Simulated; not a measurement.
## Random alloy of the monolayer 2H MoS2-MoSe2 line, x = 0.12 (75 atoms): a reference run and its variants

The cell holds 75 atoms: 25 Mo, 44 S and 6 Se. Its edges and angles: a = 15.988 Å, b = 15.987 Å, c = 18.500 Å, α = 90.0°, β = 90.0°, γ = 120.0°. It derives from MoS2 (monolayer 2H MoS2-MoSe2) and MoSe2, repeated 5×5×1. Monolayer 2H MoS2-MoSe2: 75 atoms, 6 of 50 S sites given to Se at random, cell and internal coordinates interpolated linearly between the end members (Vegard's rule); not relaxed, displaced by a Gaussian of 0.02 Å. Lattice constants are starting values near those of PBE. Vacuum lies along c.

Geometry: as built.

Reference run: Kohn-Sham DFT, PBE, PAW (set soft_2), plane waves, cutoff 420 eV, Γ point, fixed occupations.

```
r.m.s. force component                           : 0.6992 eV/Å
gap (highest filled to lowest empty level) : 1.93 eV
SCF cycles                                       : 12
time                                             : 36 s on 8 threads of Arm Neoverse V2, shared host
```

**Question.** The same geometry is run again with each of these changes. How far do the results move, and how long does each run take?
- functional HSE06
- functional LDA
- functional PBEsol

Differences are against the plane-wave reference (Kohn-Sham DFT, PBE, PAW (set soft_2), plane waves), whose r.m.s. force component is 0.699 eV/Å. Times are for 8 threads of Arm Neoverse V2, shared host. The reference's time includes grids, which some other runs skip.

| run | Δ force, r.m.s. (meV/Å) | share of r.m.s. force (%) | Δ gap (eV) | cycles | time | host memory (GiB) |
| --- | --- | --- | --- | --- | --- | --- |
| reference | - | - | - | 12 | 36 s | 5.0 |
| functional HSE06 | 254 | 36.3 | 0.613 | 29 | 9.6 min | 12 |
| functional LDA | 291 | 41.6 | -0.0176 | 13 | 34 s | 4.6 |
| functional PBEsol | 175 | 25.0 | -0.005 | 14 | 35 s | 5.0 |

Among the changes of functional, dispersion, potentials or spin set against this reference, functional LDA moves the forces most, by 291 meV/Å r.m.s. (42 %). The gap changes by +0.61 eV with HSE06. 

[Logs are printed without paths, hosts, clocks, repeated set-up lines and the standing remarks that a program may print on its own settings, such as how far it seeks lower states.]

[Hosts, paths, dates, database ids (printed as entryN), source tags and the programs' standing remarks are cut or masked in the printed files.]
